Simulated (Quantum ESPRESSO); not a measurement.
# Carriers in GeCl2 (invented, fluorite type), part 2 of 6

Wanted: the gap, valleys, effective masses and constant-relaxation-time transport of GeCl2 (invented, fluorite type).

Quantum ESPRESSO 7.5; DFT LDA, scalar-relativistic, plane waves, PseudoDojo norm-conserving pseudopotentials.

So far, gap on the ground-state mesh (eV): step 2 (a first look on a coarse mesh) 1.72.

## 3. Relaxing the structure

Band edges move by tens of meV for each per cent of volume, so cell and ions are relaxed before anything is read from the bands.

Input file relax.in:

```
&control
   calculation = 'vc-relax'
   prefix = 'x'
   outdir = './tmp'
   pseudo_dir = './pseudo'
   tprnfor = .true.
   tstress = .true.
   forc_conv_thr = 2.0d-05
   etot_conv_thr = 1.0d-07
   nstep = 40
/
&system
   ibrav = 0
   nat = 3
   ntyp = 2
   ecutwfc = 78.0
   occupations = 'fixed'
   nbnd = 16
/
&electrons
   conv_thr = 1.0d-11
   mixing_beta = 0.7
   electron_maxstep = 100
/
&ions
/
&cell
   press_conv_thr = 0.1
/
ATOMIC_SPECIES
 Ge     72.6300  Ge.upf
 Cl     35.4500  Cl.upf
CELL_PARAMETERS angstrom
     0.000000000    3.050260000    3.050260000
     3.050260000    0.000000000    3.050260000
     3.050260000    3.050260000    0.000000000
ATOMIC_POSITIONS crystal
 Ge     0.000000000   0.000000000   0.000000000
 Cl     0.250000000   0.250000000   0.250000000
 Cl     0.750000000   0.750000000   0.750000000
K_POINTS automatic
 8 8 8 0 0 0
```

Command:

```bash
$ OMP_NUM_THREADS=1 mpirun -n 4 pw.x -nk 4 -in relax.in > relax.out
```

The log of the run:

```text
[banner, memory and clock lines left out]
Program PWSCF v.7.5

     Message from routine setup:
     using ibrav=0 with symmetry is DISCOURAGED, use correct ibrav instead

     G-vector sticks info

     bravais-lattice index     =            0
     lattice parameter (alat)  =       8.1517  a.u.
     unit-cell volume          =     383.0339 (a.u.)^3
     number of atoms/cell      =            3
     number of atomic types    =            2
     number of electrons       =        28.00
     number of Kohn-Sham states=           16
     kinetic-energy cutoff     =      78.0000  Ry
     charge density cutoff     =     312.0000  Ry
     scf convergence threshold =      1.0E-11
     mixing beta               =       0.7000
     number of iterations used =            8  plain     mixing
     energy convergence thresh.=      1.0E-07
     force convergence thresh. =      2.0E-05
     press convergence thresh. =      1.0E-01
     Exchange-correlation= SLA  PW   NOGX NOGC
                           (   1   4   0   0   0   0   0)
     nstep                     =           40

     celldm(1)=   8.151748  celldm(2)=   0.000000  celldm(3)=   0.000000
     celldm(4)=   0.000000  celldm(5)=   0.000000  celldm(6)=   0.000000

     crystal axes: (cart. coord. in units of alat)
               a(1) = (   0.000000   0.707107   0.707107 )
               a(2) = (   0.707107   0.000000   0.707107 )
               a(3) = (   0.707107   0.707107   0.000000 )

     reciprocal axes: (cart. coord. in units 2 pi/alat)
               b(1) = ( -0.707107  0.707107  0.707107 )
               b(2) = (  0.707107 -0.707107  0.707107 )
               b(3) = (  0.707107  0.707107 -0.707107 )

     PseudoPot. # 1 for Ge read from file:
     ./pseudo/Ge.upf
     Pseudo is Norm-conserving + core correction, Zval = 14.0
     Using radial grid of 1524 points,  6 beta functions with:
                l(1) =   0
                l(2) =   0
                l(3) =   1
                l(4) =   1
                l(5) =   2
                l(6) =   2

     PseudoPot. # 2 for Cl read from file:
     ./pseudo/Cl.upf
     Pseudo is Norm-conserving + core correction, Zval =  7.0
     Using radial grid of 1016 points,  6 beta functions with:
                l(1) =   0
                l(2) =   0
                l(3) =   1
                l(4) =   1
                l(5) =   2
                l(6) =   2

     atomic species   valence    mass     pseudopotential
     Ge               14.00    72.63000     Ge( 1.00)
     Cl                7.00    35.45000     Cl( 1.00)

     48 Sym. Ops., with inversion, found

   Cartesian axes

     site n.     atom                  positions (alat units)
         1        Ge     tau(   1) = (   0.0000000   0.0000000   0.0000000  )
         2        Cl     tau(   2) = (   0.3535534   0.3535534   0.3535534  )
         3        Cl     tau(   3) = (   1.0606602   1.0606602   1.0606602  )

     number of k points=    29
                       cart. coord. in units 2pi/alat
        k(    1) = (   0.0000000   0.0000000   0.0000000), wk =   0.0039062
        k(    2) = (   0.0883883   0.0883883  -0.0883883), wk =   0.0312500
        k(    3) = (   0.1767767   0.1767767  -0.1767767), wk =   0.0312500
        k(    4) = (   0.2651650   0.2651650  -0.2651650), wk =   0.0312500
        k(    5) = (  -0.3535534  -0.3535534   0.3535534), wk =   0.0156250
        k(    6) = (   0.1767767   0.0000000   0.0000000), wk =   0.0234375
        k(    7) = (   0.2651650   0.0883883  -0.0883883), wk =   0.0937500
        k(    8) = (   0.3535534   0.1767767  -0.1767767), wk =   0.0937500
        k(    9) = (  -0.2651650  -0.4419417   0.4419417), wk =   0.0937500
        k(   10) = (  -0.1767767  -0.3535534   0.3535534), wk =   0.0937500
        k(   11) = (  -0.0883883  -0.2651650   0.2651650), wk =   0.0937500
        k(   12) = (   0.0000000  -0.1767767   0.1767767), wk =   0.0468750
        k(   13) = (   0.3535534   0.0000000   0.0000000), wk =   0.0234375
        k(   14) = (   0.4419417   0.0883883  -0.0883883), wk =   0.0937500
        k(   15) = (  -0.1767767  -0.5303301   0.5303301), wk =   0.0937500
        k(   16) = (  -0.0883883  -0.4419417   0.4419417), wk =   0.0937500
[...]
Dense  grid:    35629 G-vectors     FFT dimensions: (  45,  45,  45)

     Initial potential from superposition of free atoms

     starting charge      27.9993, renormalised to      28.0000
     Starting wfcs are   17 randomized atomic wfcs

     per-process dynamical memory:    33.9 Mb

     Self-consistent Calculation

     iteration #  1     ecut=    78.00 Ry     beta= 0.70
     Davidson diagonalization with overlap
     ethr =  1.00E-02,  avg # of iterations =  2.8

     Threshold (ethr) on eigenvalues was too large:
     Diagonalizing with lowered threshold

     Davidson diagonalization with overlap
     ethr =  2.84E-04,  avg # of iterations =  3.7

     total energy              =    -244.16439593 Ry
     estimated scf accuracy    <       0.07222327 Ry

     iteration #  2     ecut=    78.00 Ry     beta= 0.70
     Davidson diagonalization with overlap
     ethr =  2.58E-04,  avg # of iterations =  2.7

     total energy              =    -244.18678780 Ry
     estimated scf accuracy    <       0.02766861 Ry

     iteration #  3     ecut=    78.00 Ry     beta= 0.70
     Davidson diagonalization with overlap
     ethr =  9.88E-05,  avg # of iterations =  2.3

     total energy              =    -244.19230932 Ry
     estimated scf accuracy    <       0.00018787 Ry

     iteration #  4     ecut=    78.00 Ry     beta= 0.70
     Davidson diagonalization with overlap
     ethr =  6.71E-07,  avg # of iterations =  7.0

     total energy              =    -244.19238592 Ry
     estimated scf accuracy    <       0.00005758 Ry

     iteration #  5     ecut=    78.00 Ry     beta= 0.70
     Davidson diagonalization with overlap
     ethr =  2.06E-07,  avg # of iterations =  2.0

     total energy              =    -244.19238187 Ry
     estimated scf accuracy    <       0.00001299 Ry

     iteration #  6     ecut=    78.00 Ry     beta= 0.70
     Davidson diagonalization with overlap
     ethr =  4.64E-08,  avg # of iterations =  2.8

     total energy              =    -244.19238656 Ry
     estimated scf accuracy    <       0.00000058 Ry

     iteration #  7     ecut=    78.00 Ry     beta= 0.70
     Davidson diagonalization with overlap
     ethr =  2.05E-09,  avg # of iterations =  2.8

     total energy              =    -244.19238655 Ry
     estimated scf accuracy    <       0.00000015 Ry

     iteration #  8     ecut=    78.00 Ry     beta= 0.70
[...]
l(1) =   0
                l(2) =   0
                l(3) =   1
                l(4) =   1
                l(5) =   2
                l(6) =   2

     atomic species   valence    mass     pseudopotential
     Ge               14.00    72.63000     Ge( 1.00)
     Cl                7.00    35.45000     Cl( 1.00)

     48 Sym. Ops., with inversion, found

   Cartesian axes

     site n.     atom                  positions (alat units)
         1        Ge     tau(   1) = (   0.0000000  -0.0000000  -0.0000000  )
         2        Cl     tau(   2) = (   0.3706300   0.3706300   0.3706300  )
         3        Cl     tau(   3) = (   1.1118899   1.1118899   1.1118899  )

     number of k points=    29
                       cart. coord. in units 2pi/alat
[...]
k(   22) = (   0.3372636   0.1686318   0.0000000), wk =   0.0937500
        k(   23) = (  -0.2529477  -0.4215795   0.5902113), wk =   0.1875000
        k(   24) = (  -0.1686318  -0.3372636   0.5058954), wk =   0.0937500
        k(   25) = (  -0.1686318  -0.5058954   0.6745272), wk =   0.0937500
        k(   26) = (  -0.0843159  -0.4215795   0.5902113), wk =   0.1875000
        k(   27) = (   0.0000000  -0.3372636   0.5058954), wk =   0.0937500
        k(   28) = (  -0.6745272   0.1686318  -0.0000000), wk =   0.0468750
        k(   29) = (  -0.6745272   0.3372636  -0.0000000), wk =   0.0234375

     Dense  grid:    40857 G-vectors     FFT dimensions: (  50,  50,  50)

     Initial potential from superposition of free atoms

     starting charge      27.9993, renormalised to      28.0000
     Starting wfcs are   17 randomized atomic wfcs

     per-process dynamical memory:    42.6 Mb

     Self-consistent Calculation

[...]
c_bands:  1 eigenvalues not converged
     c_bands:  1 eigenvalues not converged
[...]
total energy              =    -244.21331279 Ry
[...]
iteration #  7     ecut=    78.00 Ry     beta= 0.70
     Davidson diagonalization with overlap
     ethr =  8.85E-09,  avg # of iterations =  1.9

     total energy              =    -244.21331281 Ry
     estimated scf accuracy    <       0.00000037 Ry

     iteration #  8     ecut=    78.00 Ry     beta= 0.70
     Davidson diagonalization with overlap
     ethr =  1.31E-09,  avg # of iterations =  2.7

     total energy              =    -244.21331290 Ry
     estimated scf accuracy    <          2.0E-09 Ry

     iteration #  9     ecut=    78.00 Ry     beta= 0.70
     Davidson diagonalization with overlap
     ethr =  7.15E-12,  avg # of iterations =  5.1

     total energy              =    -244.21331291 Ry
     estimated scf accuracy    <          2.5E-09 Ry

     iteration # 10     ecut=    78.00 Ry     beta= 0.70
     Davidson diagonalization with overlap
     ethr =  7.15E-12,  avg # of iterations =  1.9

     total energy              =    -244.21331291 Ry
     estimated scf accuracy    <          5.8E-10 Ry

     iteration # 11     ecut=    78.00 Ry     beta= 0.70
     Davidson diagonalization with overlap
     ethr =  2.06E-12,  avg # of iterations =  2.2

     total energy              =    -244.21331291 Ry
     estimated scf accuracy    <          1.3E-12 Ry

     iteration # 12     ecut=    78.00 Ry     beta= 0.70
     Davidson diagonalization with overlap
     ethr =  1.00E-13,  avg # of iterations =  3.2

     total energy              =    -244.21331291 Ry
     estimated scf accuracy    <          4.3E-12 Ry

     iteration # 13     ecut=    78.00 Ry     beta= 0.70
     Davidson diagonalization with overlap
     ethr =  1.00E-13,  avg # of iterations =  1.4

     total energy              =    -244.21331291 Ry
     estimated scf accuracy    <          1.5E-13 Ry

     iteration # 14     ecut=    78.00 Ry     beta= 0.70
     Davidson diagonalization with overlap
     ethr =  1.00E-13,  avg # of iterations =  1.0

     End of self-consistent calculation

          k = 0.0000 0.0000 0.0000 (  5065 PWs)   bands (ev):

[...]
k = 0.0843 0.0843-0.0843 (  5083 PWs)   bands (ev):

[...]
k = 0.1686 0.1686-0.1686 (  5114 PWs)   bands (ev):

[...]
k = 0.2529 0.2529-0.2529 (  5132 PWs)   bands (ev):

[...]
k = 0.1686 0.0000 0.0000 (  5089 PWs)   bands (ev):

[...]
k = 0.2529 0.0843-0.0843 (  5134 PWs)   bands (ev):

[...]
k = 0.3373 0.1686-0.1686 (  5138 PWs)   bands (ev):

[...]
k =-0.0843-0.2529 0.2529 (  5126 PWs)   bands (ev):

[...]
k = 0.0000-0.1686 0.1686 (  5110 PWs)   bands (ev):

[...]
k = 0.3373 0.0000 0.0000 (  5105 PWs)   bands (ev):

[...]
k = 0.4216 0.0843-0.0843 (  5136 PWs)   bands (ev):

[...]
k =-0.1686-0.5059 0.5059 (  5133 PWs)   bands (ev):

[...]
k =-0.0843-0.4216 0.4216 (  5145 PWs)   bands (ev):

[...]
k = 0.0000-0.3373 0.3373 (  5166 PWs)   bands (ev):

[...]
k = 0.5059-0.0000 0.0000 (  5117 PWs)   bands (ev):

[...]
k =-0.0843-0.5902 0.5902 (  5146 PWs)   bands (ev):

[...]
k = 0.0000-0.5059 0.5059 (  5134 PWs)   bands (ev):

[...]
k =-0.6745 0.0000 0.0000 (  5104 PWs)   bands (ev):

[...]
k = 0.3373 0.1686 0.0000 (  5132 PWs)   bands (ev):

[...]
k =-0.2529-0.4216 0.5902 (  5141 PWs)   bands (ev):

[...]
k =-0.1686-0.3373 0.5059 (  5142 PWs)   bands (ev):

[...]
k =-0.1686-0.5059 0.6745 (  5129 PWs)   bands (ev):

[...]
k =-0.0843-0.4216 0.5902 (  5138 PWs)   bands (ev):

   -19.0208 -19.0196 -19.0189 -19.0186 -19.0171  -9.0437  -8.7816  -2.7305
     0.4518   1.4564   2.7475   4.1921   4.3229   4.4765   9.1403   9.6758

          k = 0.0000-0.3373 0.5059 (  5148 PWs)   bands (ev):

   -19.0200 -19.0197 -19.0192 -19.0188 -19.0173  -9.0427  -8.8188  -2.6119
     0.5522   1.8760   2.1907   3.9341   4.4269   4.4841   9.3098   9.5791

          k =-0.6745 0.1686-0.0000 (  5122 PWs)   bands (ev):

   -19.0219 -19.0197 -19.0187 -19.0177 -19.0169  -9.1261  -8.6471  -2.8684
     0.4173   1.0022   3.5301   3.9014   4.4202   4.7099   8.6043   9.9540

          k =-0.6745 0.3373-0.0000 (  5124 PWs)   bands (ev):

   -19.0198 -19.0198 -19.0195 -19.0189 -19.0169  -8.8988  -8.8988  -2.8410
     0.2642   2.1074   2.1074   4.2224   4.5150   4.6075   9.5684   9.5686

     highest occupied, lowest unoccupied level (ev):     5.1106    7.3698

!    total energy              =    -244.21331291 Ry
     estimated scf accuracy    <          5.9E-14 Ry

     The total energy is the sum of the following terms:
     one-electron contribution =    -104.48980768 Ry
     hartree contribution      =      67.33684865 Ry
     xc contribution           =     -60.67364349 Ry
     ewald contribution        =    -146.38671038 Ry

     convergence has been achieved in  14 iterations

     Forces acting on atoms (cartesian axes, Ry/au):

     atom    1 type  1   force =     0.00000000   -0.00000000    0.00000000
     atom    2 type  2   force =     0.00000000    0.00000000    0.00000000
     atom    3 type  2   force =     0.00000000    0.00000000    0.00000000

     Total force =     0.000000     Total SCF correction =     0.000000

     Computing stress (Cartesian axis) and pressure

          total   stress  (Ry/bohr**3)                   (kbar)     P=        4.49
   0.00003050   0.00000000   0.00000000            4.49        0.00        0.00
   0.00000000   0.00003050   0.00000000            0.00        4.49        0.00
   0.00000000   0.00000000   0.00003050            0.00        0.00        4.49

     XML data file, charge density, pseudopotentials, collected wavefunctions
```

It took 83 s on 4 MPI ranks of Arm Neoverse V1, shared host; peak memory 0.09 GiB; 5.5 min of CPU time.

The steps of the relaxation:

| step | energy less that of the first step (eV) | largest force (eV/Å) | volume (Å³) |
| --- | --- | --- | --- |
| 1 | 0.0000 | 0.0000 | 56.76 |
| 2 | -0.1796 | 0.0000 | 60.09 |
| 3 | -0.2694 | 0.0000 | 63.91 |
| 4 | -0.2764 | 0.0000 | 65.29 |
| 5 | -0.2764 | 0.0000 | 65.39 |
| 6 | -0.2764 | 0.0000 | 65.39 |
| 7 | -0.2847 | 0.0000 | 65.39 |

| conventional cell, symmetrised | before | after | change |
| --- | --- | --- | --- |
| a (Å) | 6.101 | 6.395 | +4.8 % |
| b (Å) | 6.101 | 6.395 | +4.8 % |
| c (Å) | 6.101 | 6.395 | +4.8 % |
| volume (Å³/atom) | 18.92 | 21.80 | +15.2 % |

Final coordinates:

```xyz
3
Lattice="0.0000 3.1976 3.1976 3.1976 0.0000 3.1976 3.1976 3.1976 0.0000" Properties=species:S:1:pos:R:3 pbc="T T T"
Ge    0.0000    0.0000    0.0000
Cl    1.5988    1.5988    1.5988
Cl    4.7964    4.7964    4.7964
```

This step gave:

```
free energy                  : -3322.6914 eV
energy per atom              : -1107.5638 eV
volume per atom              : 21.80 Å³
pressure                     : 0.449 GPa
gap on the ground-state mesh : 2.259 eV
```

The cell grew by 15.2 % in volume.

(Part 2 of 6 ends here.)

[Launcher and loader lines and one remark on files are left out of these logs.]

[Logs are printed without paths, hosts, clocks, repeated set-up lines and the standing remarks that a program may print on its own settings, such as how far it seeks lower states.]

[Hosts, paths, dates, database ids (printed as entryN), source tags and the programs' standing remarks are cut or masked in the printed files.]
